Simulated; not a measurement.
Records of electronic-structure calculations.

## Wurtzite SiC, size series (72 atoms): cheaper and dearer calculations compared

The cell holds 72 atoms: 36 Si and 36 C. Its edges and angles: a = 9.228 Å, b = 9.228 Å, c = 10.096 Å, α = 90.0°, β = 90.0°, γ = 120.0°. It derives from SiC (wurtzite), repeated 3×3×2. wurtzite SiC (a = 3.076 A, c = 5.048 A), 3 x 3 x 2 conventional cells; every coordinate displaced by a Gaussian of 0.08 A.

- method: Kohn-Sham DFT, PBE, PAW (set soft_2), plane waves (and 3 further levels or steps)
- program: unnamed code
- settings of one run: cutoff 420 eV, 1×1×1 k-mesh, fixed occupations, threads 4, repeats 1×1×1, PAW set soft 2
- cost: 8 runs, 1.7 min in all on 4 threads of Arm Neoverse V2, shared host (the runs of this entry)
- notes: One k-point samples the zone, so gaps and level spacings can miss the band edges. Between filled and empty levels lie 1.34 eV (at Γ alone); a semilocal functional tends to put such gaps too low. The geometry was built by rule, was displaced at random and isn’t relaxed at this level: its force components are 2.6 eV/Å r.m.s. Only the Γ point is sampled in the main run, in a cell whose shortest periodic width is 8 Å.
- free energy per atom: -443.1744 eV/atom
- density: 3.219 g/cm³
- pressure: 11.33 GPa
- r.m.s. force component: 2.613 eV/Å
- spacing of highest filled and lowest empty level: 1.337 eV
- wall time of the 7 DFT runs: 1.7 min

Tightening the reference moves its forces by 0.025 % with a cutoff of 500 eV, 5.0 % with the k-mesh 2×2×2 and 4.0e-4 % with the preset high at the same cutoff, so it isn't converged in k-sampling. Among the changes of functional, dispersion, potentials or spin set against this reference, functional r2SCAN (500 eV) moves the forces most, by 86 meV/Å r.m.s. (3.3 %).

[Hosts, paths, dates, database ids (printed as entryN), source tags and the programs' standing remarks are cut or masked in the printed files.]
